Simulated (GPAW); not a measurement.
Two runs on NiSe2 (1T monolayer).

The cell holds 3 atoms: 1 Ni and 2 Se. Its edges and angles: a = 3.451 Å, b = 3.451 Å, c = 13.900 Å, α = 90.0°, β = 90.0°, γ = 120.0°. Vacuum lies along c.

```xyz
3
Lattice="3.4513 0.0000 0.0000 -1.7257 2.9889 0.0000 0.0000 0.0000 13.9000" Properties=species:S:1:pos:R:3
Ni    0.0000    0.0000    6.9500
Se    0.0000    1.9926    8.1692
Se    1.7257    0.9963    5.7308
```

The structure was relaxed with LDA. The runs that relaxed it are not among those shown.

The first (GPAW, one-shot HSE06 on LDA, PAW, 9×9×1 mesh, static) moved the gap on the mesh from 0.11 eV to 0.39 eV.

Question: What gap does the second give (GPAW, G0W0 on LDA, extrapolated in the cutoff, PAW, 9×9×1 mesh, screening to 80 eV, full frequency, Hilbert transform)?

1.09 eV, that is +0.71 eV from the first. The hybrid holds a fixed share of exchange, while G0W0 computes the screening of this system.

These stock PAW sets were not made for GW; the filled d or f shell of Se lies in the frozen core, which bears on start and correction.

In the G0W0, extrapolated in the cutoff run levels were corrected at 2 k points alone, so a gap called «on the mesh» is the least over those, and an edge elsewhere would be missed.

Measured cost of this study's runs, whether or not they are used above (GPAW, NiSe2, 3 atoms, cutoff 600 eV), all on 8 MPI ranks of Arm Neoverse V1, shared host:

| run | level | k-mesh | bands | screening cutoff | frequencies | wall time |
| --- | --- | --- | --- | --- | --- | --- |
| SCF | LDA | 12×12×1 | – | – | – | 16 s |
| states at fixed density | LDA | 9×9×1 | 242 | – | – | 2.5 min |
| hybrid levels | HSE06 on LDA | 9×9×1 | – | – | – | 9.1 s |
| G0W0 | LDA | 9×9×1 | – | 80 eV | full frequency | 14 min |

Each time is that of one step. Some steps read the files of earlier runs, which need not all be listed here.

[Paths, hosts, dates, memory and timing lines, banners, echoed tables and standing remarks are left out of the program output.]

[Logs are printed without paths, hosts, clocks, repeated set-up lines and the standing remarks that a program may print on its own settings, such as how far it seeks lower states.]

[Runs of the session that timed out or met a known fault of the program may be left out.]

[Hosts, paths, dates, database ids (printed as entryN), source tags and the programs' standing remarks are cut or masked in the printed files.]
